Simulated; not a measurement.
# Simulated STM of Ag(100)-(2x1)-S, hollow site, part 2 of 3

What would an STM show on Ag(100)-(2x1)-S, hollow site at several biases?

Plane-wave DFT, PBE-D3(BJ), built-in PAW (the session's first sound run).

So far, work function, upper face (eV): step 2 (relaxation) 5.62.

## (3) Band densities for the images

This step: plane-wave DFT, PBE-D3(BJ), built-in PAW; Tersoff-Hamann images.

In the Tersoff-Hamann model the current follows the density of the states between the Fermi level and the bias, at the tip's place. That density is a faint tail, so the mesh is dense, empty bands are added and converged tightly, and narrow windows give the spectrum.

Contents of input.yaml:

```yaml
crystal:
  lattice:
    - [5.7841334701, 0.0, 0.0]
    - [0.0, 2.8920667351, 0.0]
    - [0.0, 0.0, 24.6574897372]
  atoms:
    - { symbol: Ag, position: [0.25, 0.5, 0.3447228445] }
    - { symbol: Ag, position: [0.75, 0.5, 0.3447228445] }
    - { symbol: Ag, position: [0.0, 0.0, 0.4276591053] }
    - { symbol: Ag, position: [0.5, 0.0, 0.4276591053] }
    - { symbol: Ag, position: [0.25, 0.5, 0.5090940791] }
    - { symbol: Ag, position: [0.75, 0.5, 0.5111772641] }
    - { symbol: Ag, position: [-0.0086049929, 0.0, 0.5940324986] }
    - { symbol: Ag, position: [0.5086049929, 0.0, 0.5940324986] }
    - { symbol: S, position: [0.25, 0.5, 0.6558742322] }
kpoints:
  mp_grid: { grid: [10, 20, 1] }
hamiltonian:
  xc: pbe
  dispersion: d3bj
scf:
  occupations: { method: fermi_dirac, width: 0.05 }
  convergence: { dr2_threshold: 1.0e-09 }
  n_extra_bands: 20
efield:
  axis: 3
  dipole_correction: true
  ramp_position: 0.97
  ramp_width: 0.06
output:
  band_densities:
    - { e_range: [-0.2, 0] }
    - { e_range: [-0.7, 0] }
    - { e_range: [-1.5, 0] }
    - { e_range: [0, 0.2] }
    - { e_range: [0, 0.7] }
    - { e_range: [0, 1.5] }
    - { e_range: [-2.0, -1.8] }
    - { e_range: [-1.8, -1.6] }
    - { e_range: [-1.6, -1.4] }
    - { e_range: [-1.4, -1.2] }
    - { e_range: [-1.2, -1.0] }
    - { e_range: [-1.0, -0.8] }
    - { e_range: [-0.8, -0.6] }
    - { e_range: [-0.6, -0.4] }
    - { e_range: [-0.4, -0.2] }
    - { e_range: [0.2, 0.4] }
    - { e_range: [0.4, 0.6] }
    - { e_range: [0.6, 0.8] }
    - { e_range: [0.8, 1.0] }
    - { e_range: [1.0, 1.2] }
    - { e_range: [1.2, 1.4] }
    - { e_range: [1.4, 1.6] }
    - { e_range: [1.6, 1.8] }
    - { e_range: [1.8, 2.0] }
  band_residual_tolerance: 0.0001
  dos: { projected: true, e_range: [-5, 4] }
  write_potential: true
  write_density: true
  volumetric_format: npy
```

Started as:

```console
$ dft run input.yaml --threads 4 --pin off --max-ram 6144MiB --backend cpu --events-out ev --progress --plain --runs-dir out
```

Numbers of over 12 decimals in the logs are rounded to 6 here.

The program printed:

```text
[...]
Crystal: 9 atoms, lattice volume = 412.473 Å³
Basis set: ecut = 420 eV, 8085 PW (Γ)
Bands: 99, of which v1, the nominal top of the filled ones, is band 79 counted from 1 (78 counted from 0)
Symmetry: 4 space group operations
[...]
k-points: 66 of 200
[...]
SCF iter   1: F=—  HF=-61628.830334 eV  |F-HF|=—  |Δ(HF+E_count)|=         —  Δρ=2.56e-3  dr2=5.24e-1  ethr=1.77e-3  p=-0.140 e·Å  D=-6.15e-2 V/Å  ΔV_dip=1.52 eV  dr2_dipole=2.53e-1  V_vac-E_F(+/−)=5.57/4.05 eV  ⟨swp⟩=7.5  Hψ=28241  notcnv=0  defer=498
[...]
SCF iter  10: F=-61628.814215 eV  HF=-61628.814215 eV  |F-HF|=8.08e-10  |Δ(HF+E_count)|=   1.70e-9  Δρ=2.09e-7  dr2=2.61e-10  ethr=1.00e-12  p=-0.117 e·Å  D=-5.14e-2 V/Å  ΔV_dip=1.27 eV  dr2_dipole=3.16e-12  V_vac-E_F(+/−)=5.52/4.25 eV  ⟨swp⟩=20.6  Hψ=31654  notcnv=0
SCF 1 converged in 10 iterations: F = -61628.814215 eV  dr2 = 2.61e-10
[...]
SCF converged after 10 iterations
Free energy (F): -61628.814215 eV
[...]
Internal energy: -61628.791328 eV  (E = F + TS)
E sigma→0 (E₀):  -61628.802771 eV
Entropy (-TS):   -0.022887 eV (-2.543 meV/atom)
Fermi energy:    3.010348 eV
Dipole field:    D = -0.051415 V/Å  (p = -0.117198 e·Å, saw-weighted, corrected)
Work function:   Φ+ = 5.5178 eV   Φ− = 4.2501 eV
[...]
--- Band table (eV; the first three rows and the last of 66) ---
  k-point 0: bands = [... 75 lower, 0.3003, 0.9375, 1.1620, 2.5455, 2.5802, 3.0176, 3.1822, 4.2886, ... 16 higher]
  k-point 1: bands = [... 75 lower, 0.4098, 0.9794, 1.2727, 2.6206, 2.6528, 3.0939, 3.2793, 4.3352, ... 16 higher]
  k-point 2: bands = [... 75 lower, 0.5900, 1.0803, 1.5459, 2.8225, 2.8523, 3.3073, 3.5616, 3.7616, ... 16 higher]
  k-point 65: bands = [... 75 lower, 2.2939, 3.7291, 3.8116, 3.9240, 3.9402, 4.9522, 5.1170, 5.8208, ... 16 higher]
--- Band densities, each state counted as filled ---
  window                                       electrons  max residual (eV)  cut levels
  e_range: [-0.2, 0]                            0.460000             4.2e-6           0
  e_range: [-0.7, 0]                            1.910000             4.2e-6           0
  e_range: [-1.5, 0]                            4.430000             4.2e-6           0
  e_range: [0, 0.2]                             0.650000             2.4e-5           0
  e_range: [0, 0.7]                             1.860000             4.8e-5           0
  e_range: [0, 1.5]                             4.030000             4.8e-5           0
  e_range: [-2, -1.8]                           0.710000             1.6e-6           0
  e_range: [-1.8, -1.6]                         0.630000             1.6e-6           0
  e_range: [-1.6, -1.4]                         0.690000             1.6e-6           0
  e_range: [-1.4, -1.2]                         0.490000             1.5e-6           0
  e_range: [-1.2, -1]                           0.600000             1.5e-6           0
  e_range: [-1, -0.8]                           0.720000             1.5e-6           0
  e_range: [-0.8, -0.6]                         0.580000             1.4e-6           0
  e_range: [-0.6, -0.4]                         0.570000             2.3e-6           0
  e_range: [-0.4, -0.2]                         0.560000             2.8e-6           0
  e_range: [0.2, 0.4]                           0.420000             2.5e-5           0
  e_range: [0.4, 0.6]                           0.370000             4.6e-5           0
  e_range: [0.6, 0.8]                           0.690000             4.8e-5           0
  e_range: [0.8, 1]                             0.650000             4.6e-5           0
  e_range: [1, 1.2]                             0.320000             2.8e-5           0
  e_range: [1.2, 1.4]                           0.750000             3.4e-5           0
  e_range: [1.4, 1.6]                           0.390000             3.4e-5           0
  e_range: [1.6, 1.8]                           0.630000             3.2e-5           0
  e_range: [1.8, 2]                             0.430000             2.8e-5           0
```

Run time: 85 s. Hardware: 4 threads of Arm Neoverse V2, shared host; peak memory 2.9 GiB; 5.6 min of CPU time.

This step gave:

```
energy at zero smearing        : -61628.8028 eV
work function, upper face      : 5.518 eV
work function, lower face      : 4.250 eV
dipole along the normal        : -0.1172 e·Å
decay constant at -0.2 V       : 1.327 Å⁻¹
decay constant at -0.7 V       : 1.355 Å⁻¹
decay constant at -1.5 V       : 1.410 Å⁻¹
decay constant at +0.2 V       : 1.302 Å⁻¹
decay constant at +0.7 V       : 1.273 Å⁻¹
decay constant at +1.5 V       : 1.228 Å⁻¹
step between the vacuum levels : 1.268 eV
```

Tip height over the top atom over a1 and a2. Constant current at the density 3.075e-05 e/Å^3, sample bias +0.2 V.

Values in Å, 12 rows by 16 columns, each cell a mean:
```
2.42 2.58 2.69 2.76 2.78 2.75 2.68 2.56 2.36 2.14 1.90 1.72 1.65 1.75 1.94 2.18
2.43 2.59 2.70 2.76 2.79 2.76 2.68 2.57 2.36 2.14 1.90 1.71 1.64 1.74 1.94 2.18
2.43 2.59 2.70 2.77 2.79 2.76 2.69 2.57 2.37 2.14 1.90 1.70 1.63 1.73 1.94 2.18
2.43 2.60 2.71 2.77 2.79 2.76 2.69 2.57 2.37 2.14 1.89 1.69 1.61 1.72 1.93 2.18
2.43 2.59 2.71 2.77 2.79 2.76 2.69 2.57 2.37 2.14 1.88 1.67 1.60 1.71 1.92 2.18
2.43 2.59 2.71 2.77 2.79 2.76 2.69 2.57 2.37 2.13 1.88 1.67 1.59 1.70 1.92 2.18
2.43 2.59 2.71 2.77 2.79 2.76 2.69 2.57 2.37 2.14 1.88 1.67 1.60 1.70 1.92 2.18
2.43 2.60 2.71 2.77 2.79 2.76 2.69 2.57 2.37 2.14 1.89 1.68 1.61 1.71 1.93 2.18
2.43 2.59 2.71 2.77 2.79 2.76 2.69 2.57 2.37 2.14 1.89 1.69 1.62 1.72 1.94 2.18
2.43 2.59 2.70 2.77 2.79 2.76 2.68 2.57 2.37 2.14 1.90 1.71 1.64 1.74 1.94 2.18
2.43 2.58 2.69 2.76 2.78 2.75 2.68 2.56 2.36 2.14 1.90 1.72 1.65 1.74 1.94 2.18
2.42 2.58 2.69 2.76 2.78 2.75 2.68 2.56 2.36 2.14 1.90 1.72 1.66 1.75 1.94 2.18
```
Columns: a1 from 0 to 0.95; rows upwards: a2 from 0 to 0.95.

Tip height over the top atom over a1 and a2. Constant current at the density 2.241e-06 e/Å^3, sample bias +0.7 V.

Ten even steps from '0' (3.39 Å) to '9' (4.26 Å):
```
67899999876431000134
67899999876531000135
67899999876531000135
67899999876531000135
67899999876531000135
67899999876532000235
67899999876532000235
67899999876532000235
67899999876532000235
67899999876532000235
67899999876532000235
67899999876532000235
67899999876532000235
67899999876532000235
67899999876531000135
67899999876531000135
67899999876531000135
67899999876531000135
67899999876431000134
67899999876431000134
```
Columns: a1 from 0 to 0.95; rows upwards: a2 from 0 to 0.95.

Tip height over the top atom over a1 and a2. Constant current at the density 4.532e-06 e/Å^3, sample bias +1.5 V.

Ten even steps from '_' (3.40 Å) to '@' (4.26 Å):
```
**##%%%%@@@@@@%%%%##**==--..______..--==
**##%%@@@@@@@@@@%%##**==--..______..--==
**##%%@@@@@@@@@@%%##**==--..______..--==
**##%%@@@@@@@@@@%%##**++--..______..--++
**##%%@@@@@@@@@@%%##**++--..______..--++
**##%%@@@@@@@@@@%%##**++--::______::--++
**##%%@@@@@@@@@@%%##**++--::______::--++
**##%%@@@@@@@@@@%%##**++--::______::--++
**##%%@@@@@@@@@@%%##**++--::______::--++
**##%%@@@@@@@@@@%%##**++--::..__..::--++
**##%%@@@@@@@@@@%%##**++--::______::--++
**##%%@@@@@@@@@@%%##**++--::______::--++
**##%%@@@@@@@@@@%%##**++--::______::--++
**##%%@@@@@@@@@@%%##**++--::______::--++
**##%%@@@@@@@@@@%%##**++--..______..--++
**##%%@@@@@@@@@@%%##**++--..______..--++
**##%%@@@@@@@@@@%%##**==--..______..--==
**##%%@@@@@@@@@@%%##**==--..______..--==
**##%%%%@@@@@@%%%%##**==--..______..--==
**##%%%%@@@@@@%%%%##**==--..______..--==
```
Columns: a1 from 0 to 0.95; rows upwards: a2 from 0 to 0.95.

Tip height over the top atom over a1 and a2. Constant current at the density 5.270e-07 e/Å^3, sample bias -0.2 V.

Values in Å, 12 rows by 16 columns, each cell a mean:
```
3.95 4.07 4.15 4.20 4.21 4.19 4.14 4.05 3.91 3.74 3.54 3.34 3.25 3.38 3.58 3.77
3.96 4.08 4.16 4.21 4.22 4.20 4.15 4.06 3.92 3.75 3.55 3.36 3.26 3.39 3.59 3.78
3.98 4.09 4.17 4.22 4.24 4.21 4.16 4.08 3.93 3.77 3.57 3.37 3.28 3.41 3.61 3.80
4.00 4.11 4.19 4.24 4.25 4.23 4.18 4.09 3.95 3.79 3.59 3.39 3.30 3.43 3.63 3.82
4.01 4.12 4.20 4.25 4.26 4.24 4.19 4.11 3.96 3.80 3.60 3.41 3.31 3.44 3.64 3.83
4.01 4.13 4.21 4.25 4.27 4.25 4.19 4.11 3.97 3.81 3.61 3.41 3.32 3.44 3.65 3.84
4.01 4.12 4.20 4.25 4.26 4.24 4.19 4.11 3.97 3.80 3.61 3.41 3.32 3.44 3.64 3.83
4.00 4.11 4.19 4.24 4.26 4.23 4.18 4.10 3.96 3.79 3.60 3.40 3.31 3.43 3.63 3.82
3.99 4.10 4.18 4.23 4.24 4.22 4.17 4.09 3.94 3.78 3.58 3.38 3.29 3.41 3.62 3.81
3.97 4.08 4.16 4.21 4.23 4.20 4.15 4.07 3.92 3.76 3.56 3.36 3.27 3.39 3.60 3.79
3.96 4.07 4.15 4.20 4.21 4.19 4.14 4.05 3.91 3.74 3.55 3.35 3.26 3.38 3.58 3.77
3.95 4.06 4.14 4.19 4.21 4.19 4.13 4.05 3.90 3.74 3.54 3.34 3.25 3.37 3.57 3.77
```
Columns: a1 from 0 to 0.95; rows upwards: a2 from 0 to 0.95.

Density over a1 and a2. Constant height 4 Å over the top atom, sample bias +1.5 V.

Ten even steps from '0' (1.30 × 1e-6 e/Å³) to '9' (9.08 × 1e-6 e/Å³):
```
34678887643210000012
34678887643210000012
34678887643210000012
35678887653210000012
35678987653210000012
35689998653210000012
35789998753210000012
35789998753210000012
35789998753210000012
35789998753210000012
35789998753210000012
35789998753210000012
35789998753210000012
35689998653210000012
35678987653210000012
35678887653210000012
34678887643210000012
34678887643210000012
34678887643210000012
34678887643210000012
```
Columns: a1 from 0 to 0.95; rows upwards: a2 from 0 to 0.95.

Table of local density of states 4 A over the top atom by energy, zero at the Fermi level; values in e/(Å³ eV):

```
energy (eV)  mean over the cell  over S (atom 9)  over Ag (atom 7)
      -1.90              1.3e-6           2.8e-6            1.1e-6
      -1.70              1.9e-6           4.3e-6            1.6e-6
      -1.50              1.6e-6           3.4e-6            1.3e-6
      -1.30              9.9e-7           2.0e-6            8.6e-7
      -1.10              2.5e-6           5.1e-6            2.1e-6
      -0.90              2.5e-6           5.8e-6            1.8e-6
      -0.70              3.6e-6           8.4e-6            2.7e-6
      -0.50              3.5e-6           7.0e-6            3.1e-6
      -0.30              3.0e-6           6.4e-6            2.5e-6
      -0.10              2.6e-6           5.7e-6            2.2e-6
       0.10              3.2e-6           5.7e-6            2.9e-6
       0.30              2.0e-6           4.3e-6            1.6e-6
       0.50              3.3e-6           6.9e-6            2.9e-6
       0.70              4.5e-6           8.5e-6            4.0e-6
       0.90              1.9e-6           4.3e-6            1.5e-6
       1.10              1.9e-6           4.2e-6            1.4e-6
       1.30              4.9e-6           9.5e-6            4.2e-6
       1.50              2.6e-6           5.5e-6            2.2e-6
       1.70              5.3e-6           1.1e-5            4.4e-6
       1.90              3.5e-6           7.2e-6            3.0e-6
```

States from 0 to 0.2 eV. The planar mean of the window's density by height over the top atom:

```
height over the top atom (Å)  planar mean of the window's density (e/Å³)
                        1.50                                      4.2e-4
                        1.75                                      2.2e-4
                        2.00                                      1.1e-4
                        2.25                                      5.9e-5
                        2.50                                      3.1e-5
                        2.75                                      1.6e-5
                        3.00                                      8.5e-6
                        3.25                                      4.4e-6
                        3.50                                      2.3e-6
                        3.75                                      1.2e-6
                        4.00                                      6.3e-7
                        4.25                                      3.3e-7
                        4.50                                      1.7e-7
                        4.75                                      8.9e-8
                        5.00                                      4.7e-8
                        5.25                                      2.4e-8
                        5.50                                      1.3e-8
                        5.75                                      6.6e-9
                        6.00                                      3.5e-9
                        6.25                                      1.8e-9
                        6.50                                     9.7e-10
                        6.75                                     5.2e-10
```

Projected DOS per atom over height of the atomic layer and energy from the Fermi level. Layers: Ag2 Ag2 Ag2 Ag2 S from below.

Ten even steps from '_' (0.08 states/eV) to '@' (4.31 states/eV), each cell a mean:
```
__________
__________
__________
__________
__________
__________
________..
__________
__________
________..
________..
________::
________::
________::
________..
______..::
--::::::..
@@@@##++__
@@++####..
@@++**%%..
%%####%%..
++******..
```
Columns: height of the atomic layer (Å) from 8.5 to 16.2 (not evenly spaced); rows upwards: energy from the Fermi level (eV) from -4.97 to 3.92.

Band density in the ca plane at fractional y = 0.500, with atoms of Ag and S within 0.2 Å of it.

Ten steps, logarithmic in the rise over the least value, from '0' (0.00 × 1e-2 Å⁻³) to '9' (1.93 × 1e-2 Å⁻³), each cell a mean:
```
56665555555555555544321122211000000000000000
66665444555555555544332111100000000000000000
66787544555556885544432210000000000000000000
66898644455557996444432210000000000000000000
66787544555556885544432210000000000000000000
66665444555555655544332111100000000000000000
56665555555555555544321122211000000000000000
55665555555555665543212344432100000000000000
55565555555555566543125677653210000000000000
55676555555556766542258988875310000000000000
55797545444458986542379978975320000000000000
55797545444458986542379978975320000000000000
55676555555556766542258988875310000000000000
55565555555555566543125677653210000000000000
55665555555555665543212344432100000000000000
```
Columns run along c (16.0 Å, from fractional 0.30 to 0.95 of the cell), rows up along a (5.8 Å). Atoms in or near the plane, at fractional coordinates: Ag at (0.34, 0.25), Ag at (0.34, 0.75), Ag at (0.51, 0.25), Ag at (0.51, 0.75), S at (0.66, 0.25).

Band density in the ca plane at fractional y = 0.500, with atoms of Ag and S within 0.2 Å of it.

Ten steps, logarithmic in the rise over the least value, from '0' (0.00 × 1e-2 Å⁻³) to '9' (9.82 × 1e-2 Å⁻³), each cell a mean:
```
55555444445555554443321111111000000000000000
56555444445555554444332110000000000000000000
66686434445556775444332110000000000000000000
66798533445557985444332110000000000000000000
66686434445556775444332110000000000000000000
56555444445555554444332110000000000000000000
55555444445555554443321112111000000000000000
45555444444555554433212344332100000000000000
45555444444445555432135666653210000000000000
44565444444456665432358988864310000000000000
44787444444457975432479978975310000000000000
44787444444457975432479978975310000000000000
44565444444446665432358988864310000000000000
45555444444444555432135666653210000000000000
45555444444555554433212344332100000000000000
```
Columns run along c (16.0 Å, from fractional 0.30 to 0.95 of the cell), rows up along a (5.8 Å). Atoms in or near the plane, at fractional coordinates: Ag at (0.34, 0.25), Ag at (0.34, 0.75), Ag at (0.51, 0.25), Ag at (0.51, 0.75), S at (0.66, 0.25).

Band density in the ca plane at fractional y = 0.500, with atoms of Ag and S within 0.2 Å of it.

Values in Å⁻³, 8 rows by 16 columns, each cell a mean:
```
0.02 0.02 0.01 0.02 0.02 0.02 0.02 0.02 0.01 0.01 0.00 0.00 0.00 0.00 0.00 0.00
0.03 0.07 0.01 0.02 0.03 0.10 0.02 0.01 0.00 0.00 0.00 0.00 0.00 0.00 0.00 0.00
0.03 0.05 0.01 0.02 0.03 0.07 0.02 0.01 0.00 0.00 0.00 0.00 0.00 0.00 0.00 0.00
0.02 0.02 0.01 0.02 0.02 0.02 0.02 0.01 0.01 0.01 0.00 0.00 0.00 0.00 0.00 0.00
0.02 0.02 0.01 0.01 0.02 0.02 0.01 0.01 0.09 0.08 0.01 0.00 0.00 0.00 0.00 0.00
0.03 0.07 0.01 0.01 0.03 0.09 0.01 0.04 0.20 0.16 0.03 0.00 0.00 0.00 0.00 0.00
0.02 0.05 0.01 0.01 0.03 0.06 0.01 0.03 0.19 0.15 0.02 0.00 0.00 0.00 0.00 0.00
0.02 0.02 0.01 0.02 0.02 0.02 0.01 0.01 0.05 0.05 0.01 0.00 0.00 0.00 0.00 0.00
```
Columns run along c (16.0 Å, from fractional 0.30 to 0.95 of the cell), rows up along a (5.8 Å). Atoms in or near the plane, at fractional coordinates: Ag at (0.34, 0.25), Ag at (0.34, 0.75), Ag at (0.51, 0.25), Ag at (0.51, 0.75), S at (0.66, 0.25).

By hand: a state at energy E under a flat barrier decays with κ = 0.512 √(barrier in eV) Å⁻¹. For the window at +0.2 V the mean barrier is 5.52 − (+0.10) = 5.42 eV, so κ = 1.19 Å⁻¹ for states at the zone centre; the fit gives 1.30 Å⁻¹. It is larger, as for states with momentum along the surface, which decay faster.

Over the biases and setpoints the corrugation runs from 0.69 to 1.3 Å.

[end of part 2 of 3]

[Logs are printed without paths, hosts, clocks, repeated set-up lines and the standing remarks that a program may print on its own settings, such as how far it seeks lower states.]

[Hosts, paths, dates, database ids (printed as entryN), source tags and the programs' standing remarks are cut or masked in the printed files.]
